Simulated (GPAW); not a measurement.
# Work function of IrCl3 monolayer at several levels

Aim: the work function of both faces of IrCl3 monolayer, and its spread over functionals and bases. Where a layer proves gapped, the work function hangs on where the smearing puts the Fermi level, and the band edges take its place.

Calculated with GPAW 26.7.0; GPAW, PAW setups; layer in a repeated cell with vacuum, relaxation of atoms and in-plane cell, in the first sound run; inputs show where later runs differ.

### Step 1. The structure

The cell holds 8 atoms: 6 Cl and 2 Ir. Cell: a = 6.028 Å, b = 6.028 Å, c = 16.749 Å, α = 90.0°, β = 90.0°, γ = 120.0°. Vacuum lies along c.

### Step 2. Relaxation

The atoms are relaxed first, since the surface dipole, and with it the work function, follows the positions of the outer layers.

run.py

```python
import json
import numpy as np
from ase import Atoms
from ase.filters import FrechetCellFilter
from ase.optimize import BFGS
from gpaw import GPAW, PW

slab = Atoms(
    ['Cl', 'Cl', 'Cl', 'Ir', 'Ir', 'Cl', 'Cl', 'Cl'],
    positions=[
        [3.85808, 0.00000, 7.00000],
        [-1.92904, 3.34120, 7.00000],
        [1.08508, 1.87942, 7.00000],
        [-0.00000, 3.48041, 8.37444],
        [3.01413, 1.74021, 8.37444],
        [2.17017, 0.00000, 9.74888],
        [-1.08508, 1.87942, 9.74888],
        [1.92904, 3.34120, 9.74888]],
    cell=[[6.02825, 0.0, 0.0], [-3.01412, 5.22062, 0.0], [0.0, 0.0, 16.7489]],
    pbc=[True, True, True])

slab.calc = GPAW(mode=PW(600), xc='PBE', kpts={'size': (6, 6, 1), 'gamma': True},
                 occupations={'name': 'fermi-dirac', 'width': 0.05}, nbands='160%',
                 convergence={'density': 1e-05}, maxiter=200,
                 symmetry={'tolerance': 1e-3}, txt='slab.txt')
result = {}
# The in-plane cell is free; stress needs a cell that repeats along all three vectors
path = []
opt = BFGS(FrechetCellFilter(slab, mask=[1, 1, 0, 0, 0, 1]), maxstep=0.2)
opt.attach(lambda: path.append((slab.get_potential_energy(), slab.positions.tolist(), slab.get_forces().tolist())))
result['relaxed'] = bool(opt.run(fmax=0.02, steps=45))
result['path'] = path
result['cell'] = slab.cell.tolist()
print('in-plane lattice', slab.cell.cellpar().round(4)[[0, 1, 5]])
energy = slab.get_potential_energy()
fermi = slab.calc.get_fermi_level()
v = slab.calc.get_electrostatic_potential().mean((0, 1)) - fermi
n = slab.calc.get_pseudo_density().mean((0, 1))
L = slab.cell[2, 2]
z = np.arange(len(v)) * L / len(v)
low, high = slab.positions[:, 2].min(), slab.positions[:, 2].max()
below, above = np.interp([low - 4.8, high + 4.8], z, v)
slopes = [np.interp(x, z, np.gradient(v, z)) for x in (low - 4.8, high + 4.8)]
eps = np.array([[slab.calc.get_eigenvalues(k, s) for k in range(len(slab.calc.get_ibz_k_points()))]
                for s in range(slab.calc.get_number_of_spins())]) - fermi
top, bottom = eps[eps < 0].max(), eps[eps > 0].min()
dipole = slab.get_dipole_moment()[2]
print(f'energy {energy:.4f} eV, Fermi level {fermi:.4f} eV, dipole {dipole:.5f} e A')
print(f'potential 4.8 A off the faces, from the Fermi level: lower {below:.4f} eV, upper {above:.4f} eV')
print(f'slope of the potential there: lower {slopes[0]:.5f}, upper {slopes[1]:.5f} eV/A')
print(f'nearest levels on the mesh: {top:.4f} and {bottom:.4f} eV')
print('magnetic moment', round(slab.get_magnetic_moment(), 3))
result.update(energy=energy, fermi=fermi, dipole=dipole, below=below, above=above, slopes=slopes, edges=[top, bottom],
              z=z.tolist(), v=v.tolist(), n=n.tolist(), positions=slab.positions.tolist(),
              forces=slab.get_forces(apply_constraint=False).tolist(), moments=slab.get_magnetic_moments().tolist())
json.dump(result, open('result.json', 'w'))
```

Command:

```console
OMP_NUM_THREADS=1 OPENBLAS_NUM_THREADS=1 python run.py
```

Output:

```text
Step          Energy          fmax
BFGS:    0      -33.545498        0.345325
BFGS:    1      -33.555746        0.315106
BFGS:    2      -33.617229        0.320321
BFGS:    3      -33.624007        0.292465
BFGS:    4      -33.647419        0.086325
BFGS:    5      -33.647864        0.082721
BFGS:    6      -33.653236        0.040597
BFGS:    7      -33.655651        0.024529
BFGS:    8      -33.656375        0.006258
in-plane lattice [  6.1254   6.1254 119.9999]
energy -33.6564 eV, Fermi level -1.9076 eV, dipole -0.00051 e A
potential 4.8 A off the faces, from the Fermi level: lower 5.1722 eV, upper 5.1731 eV
slope of the potential there: lower -0.00024, upper -0.00015 eV/A
nearest levels on the mesh: -0.9798 and 1.0056 eV
magnetic moment 0.0
```

Elapsed: 12 min, on 1 thread of AMD EPYC 9B14 (Zen 4), shared host; peak memory 0.77 GiB.

This run has no spin polarisation, although Ir can carry a moment.

This step gave:

| Quantity | Value |
| --- | --- |
| dipole along the normal | -5.08e-4 e·Å |
| levels nearest the Fermi level on the mesh | -0.9798, 1.006 eV from the Fermi level |

The electrostatic potential energy of an electron (without an applied field's), less the Fermi level, planar mean by z:

```csv
z (Å),"electrostatic potential energy of an electron (without an applied field's), less the Fermi level, planar mean (eV)"
0,5.17
1,5.17
2,5.17
3,5.17
4,5.17
5,5.13
6,4.07
7,-14.0
8,-7.02
9,-5.06
10,-7.03
11,4.71
12,5.16
13,5.17
14,5.17
15,5.17
16,5.17
```

The pseudo valence density, planar mean by z:

```csv
z (Å),"pseudo valence density, planar mean (e/Å³)"
4.0,9.1e-5
4.5,4.6e-4
5.0,0.00240
5.5,0.0131
6.0,0.0725
6.5,0.298
7.0,0.426
7.5,0.519
8.0,0.624
8.5,0.887
9.0,0.497
9.5,0.480
10.0,0.414
10.5,0.158
11.0,0.0298
11.5,0.00543
12.0,0.00104
12.5,2.1e-4
13.0,4.2e-5
```

The relaxation lowered the energy of the cell by 0.111 eV (energies extrapolated to zero smearing; the optimiser's log prints free energies). The largest force left on a free atom is 0.0063 eV/Å.

### Step 3. The slab's potential

The work function is the vacuum plateau of the electrostatic potential less the Fermi level; a dipole layer lets the two faces have plateaus of their own.

This step: GPAW, PAW setups; slab in vacuum (GPAW 26.7.0).

The cell differs from the one that the last finished run ended in (c 16.749 → 16.591 Å).

run.py

```python
import json
import numpy as np
from ase import Atoms
from gpaw import GPAW, PW

slab = Atoms(
    ['Cl', 'Cl', 'Cl', 'Ir', 'Ir', 'Cl', 'Cl', 'Cl'],
    positions=[
        [3.95632, -0.00000, 7.00000],
        [-1.97816, 3.42628, 7.00000],
        [1.08452, 1.87845, 7.00000],
        [-0.00000, 3.53648, 8.29532],
        [3.06269, 1.76825, 8.29532],
        [2.16906, -0.00000, 9.59064],
        [-1.08452, 1.87845, 9.59064],
        [1.97816, 3.42628, 9.59064]],
    cell=[[6.12537, -0.0, 0.0], [-3.06268, 5.30473, 0.0], [0.0, 0.0, 16.5906]],
    pbc=[True, True, False])

slab.calc = GPAW(mode=PW(400), xc='PBE', kpts={'size': (6, 6, 1), 'gamma': True},
                 occupations={'name': 'fermi-dirac', 'width': 0.05}, nbands='160%',
                 convergence={'density': 1e-05}, maxiter=200,
                 poissonsolver={'dipolelayer': 'xy'},
                 symmetry={'tolerance': 1e-3}, txt='slab.txt')
result = {}
energy = slab.get_potential_energy()
fermi = slab.calc.get_fermi_level()
v = slab.calc.get_electrostatic_potential().mean((0, 1)) - fermi
n = slab.calc.get_pseudo_density().mean((0, 1))
L = slab.cell[2, 2]
z = np.arange(len(v)) * L / len(v)
low, high = slab.positions[:, 2].min(), slab.positions[:, 2].max()
below, above = np.interp([low - 4.8, high + 4.8], z, v)
slopes = [np.interp(x, z, np.gradient(v, z)) for x in (low - 4.8, high + 4.8)]
eps = np.array([[slab.calc.get_eigenvalues(k, s) for k in range(len(slab.calc.get_ibz_k_points()))]
                for s in range(slab.calc.get_number_of_spins())]) - fermi
top, bottom = eps[eps < 0].max(), eps[eps > 0].min()
dipole = slab.get_dipole_moment()[2]
print(f'energy {energy:.4f} eV, Fermi level {fermi:.4f} eV, dipole {dipole:.5f} e A')
print(f'potential 4.8 A off the faces, from the Fermi level: lower {below:.4f} eV, upper {above:.4f} eV')
print(f'slope of the potential there: lower {slopes[0]:.5f}, upper {slopes[1]:.5f} eV/A')
print(f'nearest levels on the mesh: {top:.4f} and {bottom:.4f} eV')
print('magnetic moment', round(slab.get_magnetic_moment(), 3))
result.update(energy=energy, fermi=fermi, dipole=dipole, below=below, above=above, slopes=slopes, edges=[top, bottom],
              z=z.tolist(), v=v.tolist(), n=n.tolist(), positions=slab.positions.tolist(),
              forces=slab.get_forces(apply_constraint=False).tolist(), moments=slab.get_magnetic_moments().tolist())
json.dump(result, open('result.json', 'w'))
```

Output:

```text
energy -33.3938 eV, Fermi level -1.8789 eV, dipole 0.00127 e A
potential 4.8 A off the faces, from the Fermi level: lower 5.1789 eV, upper 5.1723 eV
slope of the potential there: lower -0.00006, upper 0.00007 eV/A
nearest levels on the mesh: -0.9785 and 1.0077 eV
magnetic moment 0.0
```

Run time: 62 s. Hardware: 1 thread; peak memory 0.34 GiB.

Numbers from this step:

```yaml
dipole_along_the_normal: 0.001265 e·Å
levels_nearest_the_fermi_level_on_the_mesh: -0.9785, 1.008 eV from the Fermi level
upper_work_function: 5.172 eV
lower_work_function: 5.179 eV
upper_ionisation_energy: 6.151 eV
```

Table of electrostatic potential energy of an electron (without an applied field's), less the Fermi level, planar mean by z:

```csv
z (Å),"electrostatic potential energy of an electron (without an applied field's), less the Fermi level, planar mean (eV)"
0.0,5.18
0.5,5.18
1.0,5.18
1.5,5.18
2.0,5.18
2.5,5.18
3.0,5.18
3.5,5.18
4.0,5.18
4.5,5.17
5.0,5.13
5.5,4.91
6.0,3.74
6.5,-2.36
7.0,-14.6
7.5,-5.95
8.0,-7.98
8.5,-9.03
9.0,-5.20
9.5,-14.2
10.0,-4.70
10.5,3.21
11.0,4.81
11.5,5.10
12.0,5.16
12.5,5.17
13.0,5.17
13.5,5.17
14.0,5.17
14.5,5.17
15.0,5.17
15.5,5.17
16.0,5.17
```

The pseudo valence density, planar mean by z:

```csv
z (Å),"pseudo valence density, planar mean (e/Å³)"
3,5.5e-6
4,1.2e-4
5,0.00310
6,0.0917
7,0.436
8,0.716
9,0.497
10,0.389
11,0.0228
12,8.0e-4
13,3.4e-5
```

The layer is gapped, so the Fermi level lies somewhere inside the gap, set by smearing and numerics, and these work functions are no property of the material; the band edges below the vacuum level are. The potential is flat to 6.6e-5 eV/Å where it is read, so the vacuum is wide enough.

### Step 4. OptPBE vdW: xc = "optPBE-vdW"

The same geometry under optPBE-vdW, to see how far the functional moves the levels against the vacuum (the van der Waals functionals take revPBE setups).

Changes to run.py since step 3:

```diff
@@ -19,3 +19,3 @@
 
-slab.calc = GPAW(mode=PW(400), xc='PBE', kpts={'size': (6, 6, 1), 'gamma': True},
+slab.calc = GPAW(mode=PW(400), xc='optPBE-vdW', kpts={'size': (6, 6, 1), 'gamma': True},
                  occupations={'name': 'fermi-dirac', 'width': 0.05}, nbands='160%',
```

Output:

```text
energy -99.9441 eV, Fermi level -2.0821 eV, dipole 0.00126 e A
potential 4.8 A off the faces, from the Fermi level: lower 5.4258 eV, upper 5.4192 eV
slope of the potential there: lower -0.00007, upper 0.00007 eV/A
nearest levels on the mesh: -0.9838 and 1.0091 eV
magnetic moment 0.0
```

Elapsed: 80 s, on 1 thread; peak memory 0.7 GiB.

Numbers from this step:

```yaml
dipole_along_the_normal: 0.001264 e·Å
levels_nearest_the_fermi_level_on_the_mesh: -0.9838, 1.009 eV from the Fermi level
upper_work_function: 5.419 eV
lower_work_function: 5.426 eV
upper_ionisation_energy: 6.403 eV
```

Table of electrostatic potential energy of an electron (without an applied field's), less the Fermi level, planar mean by z:

```csv
z (Å),"electrostatic potential energy of an electron (without an applied field's), less the Fermi level, planar mean (eV)"
0,5.42
1,5.43
2,5.43
3,5.43
4,5.42
5,5.36
6,3.92
7,-14.5
8,-7.90
9,-5.13
10,-4.57
11,5.02
12,5.40
13,5.42
14,5.42
15,5.42
16,5.42
```

Table of pseudo valence density, planar mean by z:

```csv
z (Å),"pseudo valence density, planar mean (e/Å³)"
0.00,2.7e-6
0.41,2.7e-6
0.83,2.5e-6
1.24,2.2e-6
1.87,-1.0e-6
2.28,0
2.70,2.8e-6
3.11,1.0e-5
3.53,3.6e-5
3.94,1.3e-4
4.36,4.4e-4
4.77,0.00158
5.39,0.0118
5.81,0.0478
6.22,0.181
6.64,0.413
7.05,0.438
7.47,0.513
7.88,0.576
8.50,0.818
8.92,0.485
9.33,0.511
9.75,0.428
10.16,0.305
10.58,0.0951
10.99,0.0237
11.61,0.00304
12.03,8.3e-4
12.44,2.3e-4
12.86,6.2e-5
13.27,1.7e-5
13.69,4.5e-6
14.10,1.8e-6
14.52,1.5e-6
15.14,-1.7e-6
15.55,-2.2e-6
15.97,-2.5e-6
16.38,-2.6e-6
```

Force by atom:

```csv
atom,x (eV/Å),y (eV/Å),z (eV/Å),size
Cl1,0.272,0.000,-0.347,0.441
Cl2,-0.136,0.235,-0.347,0.441
Cl3,-0.136,-0.235,-0.347,0.441
Ir4,0.000,0.000,0.000,0.000
Ir5,0.000,0.000,0.000,0.000
Cl6,-0.272,0.000,0.347,0.441
Cl7,0.136,-0.235,0.347,0.441
Cl8,0.136,0.235,0.347,0.441
```

The highest filled level lies 0.984 eV under the Fermi level, so the ionisation energy from the upper face is 5.419 + 0.984 = 6.403 eV, against 6.151 eV in the base run.

### Step 5. Self-consistent run: xc = "revPBE"

The same geometry under revPBE, to see how far the functional moves the levels against the vacuum.

Changes to run.py since step 4:

```diff
@@ -19,3 +19,3 @@
 
-slab.calc = GPAW(mode=PW(400), xc='optPBE-vdW', kpts={'size': (6, 6, 1), 'gamma': True},
+slab.calc = GPAW(mode=PW(400), xc='revPBE', kpts={'size': (6, 6, 1), 'gamma': True},
                  occupations={'name': 'fermi-dirac', 'width': 0.05}, nbands='160%',
```

Output:

```text
energy -31.0853 eV, Fermi level -1.7831 eV, dipole 0.00126 e A
potential 4.8 A off the faces, from the Fermi level: lower 5.0766 eV, upper 5.0700 eV
slope of the potential there: lower -0.00007, upper 0.00007 eV/A
nearest levels on the mesh: -0.9986 and 1.0210 eV
magnetic moment 0.0
```

The job ended after 63 s (1 thread; peak memory 0.34 GiB).

Numbers from this step:

```
dipole along the normal                    : 0.001265 e·Å
levels nearest the Fermi level on the mesh : -0.9986, 1.021 eV from the Fermi level
upper work function                        : 5.070 eV
lower work function                        : 5.077 eV
upper ionisation energy                    : 6.069 eV
```

The electrostatic potential energy of an electron (without an applied field's), less the Fermi level, planar mean by z:

```csv
z (Å),"electrostatic potential energy of an electron (without an applied field's), less the Fermi level, planar mean (eV)"
0,5.07
1,5.08
2,5.08
3,5.08
4,5.07
5,5.02
6,3.65
7,-14.7
8,-8.06
9,-5.28
10,-4.78
11,4.71
12,5.06
13,5.07
14,5.07
15,5.07
16,5.07
```

The highest filled level lies 0.999 eV under the Fermi level, so the ionisation energy from the upper face is 5.070 + 0.999 = 6.069 eV, against 6.151 eV in the base run.

### Step 6. Self-consistent run: xc = "vdW-DF2"

The same geometry under vdW-DF2, to see how far the functional moves the levels against the vacuum (the van der Waals functionals take revPBE setups).

Changes to run.py since step 5:

```diff
@@ -19,3 +19,3 @@
 
-slab.calc = GPAW(mode=PW(400), xc='revPBE', kpts={'size': (6, 6, 1), 'gamma': True},
+slab.calc = GPAW(mode=PW(400), xc='vdW-DF2', kpts={'size': (6, 6, 1), 'gamma': True},
                  occupations={'name': 'fermi-dirac', 'width': 0.05}, nbands='160%',
```

Output:

```text
energy -521.0924 eV, Fermi level -2.2049 eV, dipole 0.00126 e A
potential 4.8 A off the faces, from the Fermi level: lower 5.5964 eV, upper 5.5898 eV
slope of the potential there: lower -0.00020, upper 0.00021 eV/A
nearest levels on the mesh: -1.0047 and 1.0327 eV
magnetic moment 0.0
```

Wall time 78 s (1 thread); peak memory 0.7 GiB.

Numbers from this step:

```yaml
levels_nearest_the_fermi_level_on_the_mesh: -1.005, 1.033 eV from the Fermi level
upper_work_function: 5.590 eV
lower_work_function: 5.596 eV
upper_ionisation_energy: 6.595 eV
```

Electrostatic potential energy of an electron (without an applied field's), less the Fermi level, planar mean against z:

```csv
z (Å),"electrostatic potential energy of an electron (without an applied field's), less the Fermi level, planar mean (eV)"
0.0,5.59
0.5,5.60
1.0,5.60
1.5,5.60
2.0,5.60
2.5,5.60
3.0,5.60
3.5,5.60
4.0,5.59
4.5,5.58
5.0,5.53
5.5,5.29
6.0,4.05
6.5,-2.13
7.0,-14.5
7.5,-5.91
8.0,-8.04
8.5,-9.11
9.0,-5.18
9.5,-14.1
10.0,-4.48
10.5,3.51
11.0,5.18
11.5,5.51
12.0,5.57
12.5,5.59
13.0,5.59
13.5,5.59
14.0,5.59
14.5,5.59
15.0,5.59
15.5,5.59
16.0,5.59
```

The highest filled level lies 1.00 eV under the Fermi level, so the ionisation energy from the upper face is 5.590 + 1.00 = 6.595 eV, against 6.151 eV in the base run.

### Step 7. Self-consistent run: xc = "LDA"

The same geometry under LDA, to see how far the functional moves the levels against the vacuum.

Changes to run.py since step 6:

```diff
@@ -19,3 +19,3 @@
 
-slab.calc = GPAW(mode=PW(400), xc='vdW-DF2', kpts={'size': (6, 6, 1), 'gamma': True},
+slab.calc = GPAW(mode=PW(400), xc='LDA', kpts={'size': (6, 6, 1), 'gamma': True},
                  occupations={'name': 'fermi-dirac', 'width': 0.05}, nbands='160%',
```

Output:

```text
energy -38.8320 eV, Fermi level -2.1302 eV, dipole 0.00127 e A
potential 4.8 A off the faces, from the Fermi level: lower 5.4244 eV, upper 5.4178 eV
slope of the potential there: lower -0.00006, upper 0.00006 eV/A
nearest levels on the mesh: -0.9188 and 0.9426 eV
magnetic moment 0.0
```

Elapsed: 56 s, on 1 thread; peak memory 0.33 GiB.

This step gave:

```yaml
dipole_along_the_normal: 0.001267 e·Å
levels_nearest_the_fermi_level_on_the_mesh: -0.9188, 0.9426 eV from the Fermi level
upper_work_function: 5.418 eV
lower_work_function: 5.424 eV
upper_ionisation_energy: 6.337 eV
```

Table of electrostatic potential energy of an electron (without an applied field's), less the Fermi level, planar mean by z:

z (Å), electrostatic potential energy of an electron (without an applied field's), less the Fermi level, planar mean (eV) and a bar from the least value:
```
        0        5.4 ##############################
        1        5.4 ##############################
        2        5.4 ##############################
        3        5.4 ##############################
        4        5.4 ##############################
        5        5.4 ##############################
        6        4.0 ############################
        7      -14.4 
        8       -7.7 ##########
        9       -4.9 ##############
       10       -4.5 ###############
       11        5.1 #############################
       12        5.4 ##############################
       13        5.4 ##############################
       14        5.4 ##############################
       15        5.4 ##############################
       16        5.4 ##############################
```

The highest filled level lies 0.919 eV under the Fermi level, so the ionisation energy from the upper face is 5.418 + 0.919 = 6.337 eV, against 6.151 eV in the base run.

### Step 8. Self-consistent run: xc = "RPBE"

The same geometry under RPBE, to see how far the functional moves the levels against the vacuum.

Changes to run.py since step 7:

```diff
@@ -19,3 +19,3 @@
 
-slab.calc = GPAW(mode=PW(400), xc='LDA', kpts={'size': (6, 6, 1), 'gamma': True},
+slab.calc = GPAW(mode=PW(400), xc='RPBE', kpts={'size': (6, 6, 1), 'gamma': True},
                  occupations={'name': 'fermi-dirac', 'width': 0.05}, nbands='160%',
```

Output:

```text
energy -30.8246 eV, Fermi level -1.7870 eV, dipole 0.00126 e A
potential 4.8 A off the faces, from the Fermi level: lower 5.0896 eV, upper 5.0830 eV
slope of the potential there: lower -0.00007, upper 0.00007 eV/A
nearest levels on the mesh: -0.9993 and 1.0265 eV
magnetic moment 0.0
```

Elapsed: 63 s, on 1 thread; peak memory 0.34 GiB.

Numbers from this step:

```
dipole along the normal                    : 0.001265 e·Å
levels nearest the Fermi level on the mesh : -0.9993, 1.026 eV from the Fermi level
upper work function                        : 5.083 eV
lower work function                        : 5.090 eV
upper ionisation energy                    : 6.082 eV
```

The highest filled level lies 0.999 eV under the Fermi level, so the ionisation energy from the upper face is 5.083 + 0.999 = 6.082 eV, against 6.151 eV in the base run.

(Continued in part 2 of 2.)

[Logs are printed without paths, hosts, clocks, repeated set-up lines and the standing remarks that a program may print on its own settings, such as how far it seeks lower states.]

[Hosts, paths, dates, database ids (printed as entryN), source tags and the programs' standing remarks are cut or masked in the printed files.]
